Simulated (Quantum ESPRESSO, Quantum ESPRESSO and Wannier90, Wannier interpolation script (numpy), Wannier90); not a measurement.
# 2H PtSeTe monolayer: intrinsic spin Hall effect

How well does 2H PtSeTe monolayer turn a charge current into a spin current?

Program: Quantum ESPRESSO and Wannier90. Level of theory: PBE, plane waves, spinors with spin–orbit coupling; Wannier interpolation. Results are calculated unless marked as measured.

## Step 1: Starting point

The cell holds 3 atoms: 1 Pt, 1 Se and 1 Te. Cell: a = 3.376 Å, b = 3.376 Å, c = 16.430 Å, α = 90.0°, β = 90.0°, γ = 120.0°. own sheet built from covalent radii, 13 A of vacuum; start for a relaxation. Vacuum lies along c.

Structure file:

```cif
data_structure
_symmetry_space_group_name_H-M 'P 1'
_symmetry_Int_Tables_number 1
_cell_length_a 3.3761
_cell_length_b 3.3761
_cell_length_c 16.4300
_cell_angle_alpha 90.000
_cell_angle_beta 90.000
_cell_angle_gamma 120.000
_cell_volume 162.18
loop_
_atom_site_label
_atom_site_type_symbol
_atom_site_fract_x
_atom_site_fract_y
_atom_site_fract_z
_atom_site_occupancy
Pt1 Pt 0.00000 0.00000 0.50543 1
Se2 Se 0.33333 0.66667 0.60156 1
Te3 Te 0.33333 0.66667 0.39302 1
```

 

## Step 2: Coarse relaxation

The built sheet is only a guess, so atoms and in-plane cell are relaxed first, cheaply: no spin–orbit coupling and a coarse mesh. The height of the cell is held.

Input file relax.in:

```
&control
  calculation = 'vc-relax', prefix = 'w', outdir = './tmp', pseudo_dir = './pseudo', forc_conv_thr = 2e-03, etot_conv_thr = 1e-5, nstep = 45
/
&system
  ibrav = 0, nat = 3, ntyp = 3
  ecutwfc = 77
  occupations = 'smearing', smearing = 'fd', degauss = 0.003675
/
&electrons
  conv_thr = 1e-09, mixing_beta = 0.4, electron_maxstep = 100
/
&ions
/
&cell
  cell_dofree = '2Dxy', press_conv_thr = 2.0
/
CELL_PARAMETERS angstrom
 3.3761000000 0.0000000000 0.0000000000
 -1.6880500000 2.9237880000 0.0000000000
 0.0000000000 0.0000000000 16.4300000000
ATOMIC_SPECIES
 Pt 1.0 Pt.upf
 Se 1.0 Se.upf
 Te 1.0 Te.upf
ATOMIC_POSITIONS crystal
 Pt 0.0000000000 0.0000000000 0.5054251300
 Se 0.3333333300 0.6666666700 0.6015584600
 Te 0.3333333300 0.6666666700 0.3930164100
K_POINTS automatic
 6 6 1 0 0 0
```

Command:

```bash
> OMP_NUM_THREADS=1 mpirun -n 4 pw.x -nk 4 -in relax.in > relax.out
```

Output:

```text
[excerpt: banner, timings and solver notes left out]
Program PWSCF v.7.5 starts
     bravais-lattice index     =            0
     lattice parameter (alat)  =       6.3799  a.u.
     unit-cell volume          =    1094.4485 (a.u.)^3
     number of atoms/cell      =            3
     number of atomic types    =            3
     number of electrons       =        50.00
     number of Kohn-Sham states=           30
[...]
Called by electrons:
     Called by c_bands:
     Called by *egterg:
     Called by h_psi:
                                        0.00s GPU  (    1105 calls)
     General routines
     Parallel routines
=------------------------------------------------------------------------------=
   JOB DONE.
=------------------------------------------------------------------------------=
=------------------------------------------------------------------------------=
   JOB DONE.
=------------------------------------------------------------------------------=
[key lines of the parts left out:]
!    total energy              =    -713.36313869 Ry
the Fermi energy is     2.2541 ev
convergence has been achieved in  14 iterations
```

Wall time 2.9 min (4 MPI ranks of Arm Neoverse V2, shared host); 12 min of CPU time.

Over 13 geometries the lattice constant goes from 3.376 to 3.578 Å and the thickness between the outer atoms from 3.43 to 3.27 Å; the total force ends at 0.003 eV/Å.

## Step 3: Relaxation

A finer mesh and a tighter force limit carry the relaxation on; a new start also renews the basis for the changed cell.

Input file relax.in:

```
&control
  calculation = 'vc-relax', prefix = 'w', outdir = './tmp', pseudo_dir = './pseudo', forc_conv_thr = 4e-04, etot_conv_thr = 1e-5, nstep = 45
/
&system
  ibrav = 0, nat = 3, ntyp = 3
  ecutwfc = 77
  occupations = 'smearing', smearing = 'fd', degauss = 0.003675
/
&electrons
  conv_thr = 1e-09, mixing_beta = 0.4, electron_maxstep = 100
/
&ions
/
&cell
  cell_dofree = '2Dxy', press_conv_thr = 0.5
/
CELL_PARAMETERS angstrom
 3.5777666038 0.0000000000 0.0000000000
 -1.7888833019 3.0984367677 0.0000000000
 0.0000000000 0.0000000000 16.4300000000
ATOMIC_SPECIES
 Pt 1.0 Pt.upf
 Se 1.0 Se.upf
 Te 1.0 Te.upf
ATOMIC_POSITIONS crystal
 Pt 0.0000000000 0.0000000000 0.5041913746
 Se 0.3333333333 0.6666666667 0.5974751149
 Te 0.3333333333 0.6666666667 0.3983335105
K_POINTS automatic
 7 7 1 0 0 0
```

Output:

```text
[excerpt: banner, timings and solver notes left out]
[banner, memory and clock lines left out]
     bravais-lattice index     =            0
     lattice parameter (alat)  =       6.7610  a.u.
     unit-cell volume          =    1229.1045 (a.u.)^3
     number of atoms/cell      =            3
     number of atomic types    =            3
     number of electrons       =        50.00
     number of Kohn-Sham states=           30
[...]
total   stress  (Ry/bohr**3)                   (kbar)     P=        3.05
   0.00003654  -0.00000000   0.00000000            5.38       -0.00        0.00
  -0.00000000   0.00003654   0.00000000           -0.00        5.38        0.00
   0.00000000   0.00000000  -0.00001094            0.00        0.00       -1.61
     XML data file, charge density, pseudopotentials, collected wavefunctions
                                        0.00s GPU  (    1149 calls)
                                        0.00s GPU  (    1149 calls)
[key lines of the parts left out:]
!    total energy              =    -713.36932001 Ry
the Fermi energy is     1.8952 ev
convergence has been achieved in  14 iterations
```

Wall time 3.7 min (4 MPI ranks); 15 min of CPU time.

Over 14 geometries the lattice constant goes from 3.578 to 3.712 Å and the thickness between the outer atoms from 3.27 to 3.09 Å; the total force ends at 0.0013 eV/Å.

## Step 4: The state with spin–orbit coupling

A spin Hall current needs spin–orbit coupling here, so the states are spinors from the start. The run fixes the density and the energy scale for the windows of the Wannier step.

Input file scf.in:

```
&control
  calculation = 'scf', prefix = 'w', outdir = './tmp', pseudo_dir = './pseudo'
/
&system
  ibrav = 0, nat = 3, ntyp = 3
  ecutwfc = 73
  occupations = 'smearing', smearing = 'fd', degauss = 0.003675
  nbnd = 59
  noncolin = .true., lspinorb = .true.
/
&electrons
  conv_thr = 1e-09, mixing_beta = 0.4, mixing_mode = 'plain', electron_maxstep = 100
/
CELL_PARAMETERS angstrom
 3.71166488 0.00000000 0.00000000
 -1.85583244 3.21439607 0.00000000
 0.00000000 0.00000000 16.43000000
ATOMIC_SPECIES
 Pt 1.0 Pt.upf
 Se 1.0 Se.upf
 Te 1.0 Te.upf
ATOMIC_POSITIONS crystal
 Pt 0.00000000 0.00000000 0.50275058
 Se 0.33333333 0.66666667 0.59252541
 Te 0.33333333 0.66666667 0.40472401
K_POINTS automatic
 7 7 1 0 0 0
```

Command:

```bash
> OMP_NUM_THREADS=1 mpirun -n 4 pw.x -nk 4 -in scf.in > scf.out
```

Output:

```text
[excerpt: banner, timings and solver notes left out]
[banner, memory and clock lines left out]
     bravais-lattice index     =            0
     lattice parameter (alat)  =       7.0140  a.u.
     unit-cell volume          =    1322.8247 (a.u.)^3
     number of atoms/cell      =            3
     number of atomic types    =            3
     number of electrons       =        50.00
     number of Kohn-Sham states=           59
     kinetic-energy cutoff     =      73.0000  Ry
     charge density cutoff     =     292.0000  Ry
     scf convergence threshold =      1.0E-09
     mixing beta               =       0.4000
     number of iterations used =            8  plain     mixing
     Exchange-correlation= PBE
                           (   1   4   3   4   0   0   0)
     Non magnetic calculation with spin-orbit
     celldm(1)=   7.014030  celldm(2)=   0.000000  celldm(3)=   0.000000
     celldm(4)=   0.000000  celldm(5)=   0.000000  celldm(6)=   0.000000
     crystal axes: (cart. coord. in units of alat)
               a(1) = (   1.000000   0.000000   0.000000 )
               a(2) = (  -0.500000   0.866025   0.000000 )
               a(3) = (   0.000000   0.000000   4.426585 )
     reciprocal axes: (cart. coord. in units 2 pi/alat)
               b(1) = (  1.000000  0.577350 -0.000000 )
               b(2) = (  0.000000  1.154701  0.000000 )
               b(3) = (  0.000000 -0.000000  0.225908 )
     PseudoPot. # 1 for Pt read from file:
     ./pseudo/Pt.upf
     Pseudo is Norm-conserving + core correction, Zval = 18.0
     Generated using ONCVPSP code by D. R. Hamann
     PseudoPot. # 2 for Se read from file:
     ./pseudo/Se.upf
     Pseudo is Norm-conserving + core correction, Zval = 16.0
     Generated using ONCVPSP code by D. R. Hamann
     PseudoPot. # 3 for Te read from file:
     ./pseudo/Te.upf
     Pseudo is Norm-conserving + core correction, Zval = 16.0
     Generated using ONCVPSP code by D. R. Hamann
     atomic species   valence    mass     pseudopotential
     Pt               18.00     1.00000     Pt( 1.00)
     Se               16.00     1.00000     Se( 1.00)
     Te               16.00     1.00000     Te( 1.00)
      6 Sym. Ops. (no inversion) found
   Cartesian axes
     site n.     atom                  positions (alat units)
         1        Pt     tau(   1) = (   0.0000000   0.0000000   2.2254682  )
[... cut ...]
   -47.0663 -47.0618 -47.0503 -47.0475 -46.1739 -46.1736 -46.1696 -46.1694
   -46.1658 -46.1650 -36.7351 -36.7349 -36.7212 -36.7207 -35.2742 -35.2736
   -35.2615 -35.2612 -35.2547 -35.2546 -12.0991 -12.0761 -10.3771 -10.3489
    -4.0060  -3.9571  -3.6192  -3.5120  -3.1205  -3.0474  -2.7778  -2.7113
    -2.2399  -2.2041  -1.3803  -1.2462   0.2099   0.2462   1.0348   1.1535
     1.2947   1.3896   1.5807   1.8258   2.9382   3.0708   6.1391   6.1756
     6.4646   6.5581   7.0109
          k = 0.1429 0.4124 0.0000 ( 13905 PWs)   bands (ev):
   -96.9105 -96.9105 -62.2065 -62.2064 -47.3797 -47.3764 -47.1736 -47.1646
   -47.0648 -47.0588 -47.0553 -47.0493 -46.1735 -46.1729 -46.1701 -46.1695
   -46.1652 -46.1645 -36.7339 -36.7335 -36.7206 -36.7201 -35.2722 -35.2717
   -35.2618 -35.2612 -35.2535 -35.2532 -11.7053 -11.6713  -9.9886  -9.9546
    -4.3703  -4.3345  -3.6677  -3.5294  -3.2866  -3.1149  -2.8431  -2.7441
    -2.0390  -1.9532  -1.7854  -1.3259  -0.6200  -0.4943  -0.1140   0.0239
     0.7127   0.9748   2.0880   2.2222   3.0134   3.0859   5.3841   5.4937
     7.1805   7.2081   7.7899
          k = 0.1429 0.5774 0.0000 ( 13920 PWs)   bands (ev):
   -96.9105 -96.9105 -62.2068 -62.2067 -47.3798 -47.3779 -47.1753 -47.1642
   -47.0628 -47.0594 -47.0564 -47.0512 -46.1735 -46.1728 -46.1705 -46.1698
   -46.1649 -46.1645 -36.7334 -36.7329 -36.7202 -36.7200 -35.2711 -35.2711
   -35.2618 -35.2611 -35.2529 -35.2526 -11.5186 -11.4828  -9.7569  -9.7313
    -4.6880  -4.6279  -3.8685  -3.7379  -3.3197  -3.1147  -2.6988  -2.6352
    -1.8486  -1.7028  -1.5111  -1.4377  -1.1182  -0.8225  -0.6633  -0.4451
     0.3857   0.8917   2.4839   2.5168   3.0294   3.0888   4.6897   4.8234
     7.4602   7.6574   8.0889
          k = 0.2857 0.4949 0.0000 ( 13924 PWs)   bands (ev):
   -96.9105 -96.9105 -62.2068 -62.2067 -47.3805 -47.3776 -47.1777 -47.1615
   -47.0649 -47.0602 -47.0559 -47.0498 -46.1736 -46.1726 -46.1707 -46.1696
   -46.1651 -46.1646 -36.7333 -36.7326 -36.7203 -36.7199 -35.2704 -35.2702
   -35.2624 -35.2613 -35.2530 -35.2526 -11.4870 -11.4346  -9.7115  -9.6718
    -4.4056  -4.3107  -4.0712  -3.9441  -3.1672  -2.9170  -2.6331  -2.5196
    -2.2915  -2.2054  -1.8643  -1.4742  -1.0152  -0.9792  -0.8678  -0.6569
     0.5519   1.1649   1.9787   2.0707   3.0440   3.1848   5.3149   5.4458
     6.4094   6.7254   8.4648
     the Fermi energy is     1.9192 ev
!    total energy              =    -713.67013210 Ry
     estimated scf accuracy    <          9.0E-11 Ry
     smearing contrib. (-TS)   =      -0.00135432 Ry
     internal energy E=F+TS    =    -713.66877778 Ry
     The total energy is F=E-TS. E is the sum of the following terms:
     one-electron contribution =   -2288.46976735 Ry
     hartree contribution      =    1141.58000004 Ry
     xc contribution           =    -145.26120666 Ry
     ewald contribution        =     578.48219619 Ry
     convergence has been achieved in  12 iterations
     XML data file, charge density, pseudopotentials, collected wavefunctions
                                        0.00s GPU  (     133 calls)
                                        0.00s GPU  (     133 calls)
```

It took 77 s on 4 MPI ranks; 5.1 min of CPU time.

This step gave:

```yaml
fermi_energy: 1.919 eV
```

The run, held to time reversal, converged; its Fermi energy lies at 1.92 eV on this program's zero.

## Step 5: States along a path

A path that lies mostly off the mesh serves as the test of the interpolation.

Input file bands.in:

```
&control
  calculation = 'bands', prefix = 'w', outdir = './tmp', pseudo_dir = './pseudo', verbosity = 'low'
/
&system
  ibrav = 0, nat = 3, ntyp = 3
  ecutwfc = 73
  occupations = 'smearing', smearing = 'fd', degauss = 0.003675
  nbnd = 59
  noncolin = .true., lspinorb = .true.
/
&electrons
  conv_thr = 1e-09, mixing_beta = 0.4, mixing_mode = 'plain', electron_maxstep = 100, diago_full_acc = .true.
/
CELL_PARAMETERS angstrom
 3.71166488 0.00000000 0.00000000
 -1.85583244 3.21439607 0.00000000
 0.00000000 0.00000000 16.43000000
ATOMIC_SPECIES
 Pt 1.0 Pt.upf
 Se 1.0 Se.upf
 Te 1.0 Te.upf
ATOMIC_POSITIONS crystal
 Pt 0.00000000 0.00000000 0.50275058
 Se 0.33333333 0.66666667 0.59252541
 Te 0.33333333 0.66666667 0.40472401
K_POINTS crystal_b
4
 0.00000000 0.00000000 0.00000000 10
 0.50000000 0.00000000 0.00000000 10
 0.33333333 0.33333333 0.00000000 10
 0.00000000 0.00000000 0.00000000 10
```

Command:

```bash
> OMP_NUM_THREADS=1 mpirun -n 4 pw.x -nk 4 -in bands.in > bands.out
```

Output:

```text
[excerpt: banner, timings and solver notes left out]
[banner, memory and clock lines left out]
     bravais-lattice index     =            0
     lattice parameter (alat)  =       7.0140  a.u.
     unit-cell volume          =    1322.8247 (a.u.)^3
     number of atoms/cell      =            3
     number of atomic types    =            3
     number of electrons       =        50.00
     number of Kohn-Sham states=           59
     kinetic-energy cutoff     =      73.0000  Ry
     charge density cutoff     =     292.0000  Ry
     Exchange-correlation= PBE
[...]
-47.0650 -47.0650 -47.0457 -47.0457 -46.1739 -46.1739 -46.1689 -46.1689
   -46.1659 -46.1659 -36.7367 -36.7367 -36.7216 -36.7216 -35.2767 -35.2767
   -35.2610 -35.2610 -35.2563 -35.2563 -12.5578 -12.5578 -10.7366 -10.7366
    -4.4021  -4.4021  -3.3279  -3.3279  -2.7794  -2.7794  -2.5979  -2.5979
    -1.9821  -1.9821  -0.8141  -0.8141   0.3030   0.3030   2.2830   2.2830
     2.4849   2.4849   2.9186   2.9186   3.4875   3.4875   4.5851   4.5851
     5.7511   5.7511   6.1919
     XML data file, pseudopotentials, collected wavefunctions
                                        0.00s GPU  (     780 calls)
                                        0.00s GPU  (     780 calls)
```

Elapsed: 3.8 min, on 4 MPI ranks.

## Step 6: States on the Wannier mesh

This interface needs every point of a uniform mesh, without symmetry, and many empty states for the outer window.

Input file nscf.in:

```
&control
  calculation = 'nscf', prefix = 'w', outdir = './tmp', pseudo_dir = './pseudo', verbosity = 'low'
/
&system
  ibrav = 0, nat = 3, ntyp = 3
  ecutwfc = 73
  occupations = 'smearing', smearing = 'fd', degauss = 0.003675
  nbnd = 122
  noncolin = .true., lspinorb = .true.
  nosym = .true., noinv = .true.
/
&electrons
  conv_thr = 1e-09, mixing_beta = 0.4, mixing_mode = 'plain', electron_maxstep = 100, diago_full_acc = .true.
/
CELL_PARAMETERS angstrom
 3.71166488 0.00000000 0.00000000
 -1.85583244 3.21439607 0.00000000
 0.00000000 0.00000000 16.43000000
ATOMIC_SPECIES
 Pt 1.0 Pt.upf
 Se 1.0 Se.upf
 Te 1.0 Te.upf
ATOMIC_POSITIONS crystal
 Pt 0.00000000 0.00000000 0.50275058
 Se 0.33333333 0.66666667 0.59252541
 Te 0.33333333 0.66666667 0.40472401
K_POINTS crystal
16
 0.0000000000 0.0000000000 0.0000000000 0.06250000
 0.0000000000 0.2500000000 0.0000000000 0.06250000
 0.0000000000 0.5000000000 0.0000000000 0.06250000
 ... (the rest of the uniform mesh)
```

Command:

```bash
> OMP_NUM_THREADS=1 mpirun -n 4 pw.x -nk 4 -in nscf.in > nscf.out
```

Output:

```text
[excerpt: banner, timings and solver notes left out]
[banner, memory and clock lines left out]
     bravais-lattice index     =            0
     lattice parameter (alat)  =       7.0140  a.u.
     unit-cell volume          =    1322.8247 (a.u.)^3
     number of atoms/cell      =            3
     number of atomic types    =            3
     number of electrons       =        50.00
     number of Kohn-Sham states=          122
     kinetic-energy cutoff     =      73.0000  Ry
     charge density cutoff     =     292.0000  Ry
[...]
13.8502  13.8612  14.0252  14.0344  15.1289  15.2920  15.7130  15.7435
    16.4034  16.6245  16.8863  17.0103  17.0311  17.0509  17.2024  17.2448
    17.4424  17.5002  17.7894  17.8401  17.9013  17.9365  18.6945  18.7447
    18.9424  19.0906  20.0946  20.1334  20.2204  20.2349  20.3255  20.3892
    20.9906  20.9933
     the Fermi energy is     1.8765 ev
     (compare with:     1.9192 eV, computed in scf)
     XML data file, pseudopotentials, collected wavefunctions
                                        0.00s GPU  (     258 calls)
                                        0.00s GPU  (     258 calls)
```

The job ended after 5.4 min (4 MPI ranks).

## Step 7: The interface to Wannier90

Overlaps between neighbouring points give spreads and the position operator; the spin matrices serve the spin current.

Input file pw2wan.in:

```
&inputpp
  outdir = './tmp', prefix = 'w', seedname = 'w'
  write_mmn = .true., write_amn = .true., write_spn = .true., spn_formatted = .true.
/
```

Command:

```bash
> OMP_NUM_THREADS=1 mpirun -n 4 pw2wannier90.x -in pw2wan.in > pw2wannier90.out
```

Output:

```text
[excerpt: banner, timings and solver notes left out]
[banner, memory and clock lines left out]
     Reading nscf_save data
     ./tmp/w.save/
     IMPORTANT: XC functional enforced from input :
     Exchange-correlation= PBE
                           (   1   4   3   4   0   0   0)
     Any further DFT definition will be discarded
     Please, verify this is what you really want
     Reading collected, re-writing distributed wavefunctions
      Spin CASE ( non-collinear )
  Wannier mode is: standalone
  -----------------
  *** Reading nnkp
  -----------------
[...]
0.000000    0.000000    2.225466  2  1  1    1.000000
[... cut ...]
  *** Compute  A projections
  Number of local k points =       16
  AMN calculated
  ---------------
  *** Compute  M
  ---------------
  Number of local k points =       16
  MMN calculated
  ------------------
  *** Compute  Spin
  ------------------
  Number of local k points =       16
  SPIN calculated
  *** Orbital terms are not computed
  *** SHC terms are not computed
  ----------------
  *** Write bands
  ----------------
  *** Plot info is not printed
  *** Parity info is not printed
  ------------
  *** Stop pp
  ------------
     Internal routines:
     Internal routines:
```

Wall time 35 s (4 MPI ranks); 2.3 min of CPU time.

(Continued in part 2 of 3.)

[Logs and program files are shortened in this print: banners, set-up blocks, solver, clock and traceback lines can be left out without a mark of their own.]

[Logs are printed without paths, hosts, clocks, repeated set-up lines and the standing remarks that a program may print on its own settings, such as how far it seeks lower states.]

[Hosts, paths, dates, database ids (printed as entryN), source tags and the programs' standing remarks are cut or masked in the printed files.]

[Where a cell is said to come from a database of computed structures, the database is the Materials Project.]

[Lattice constants of own cells that a recipe calls measured were typed without a cited source.]
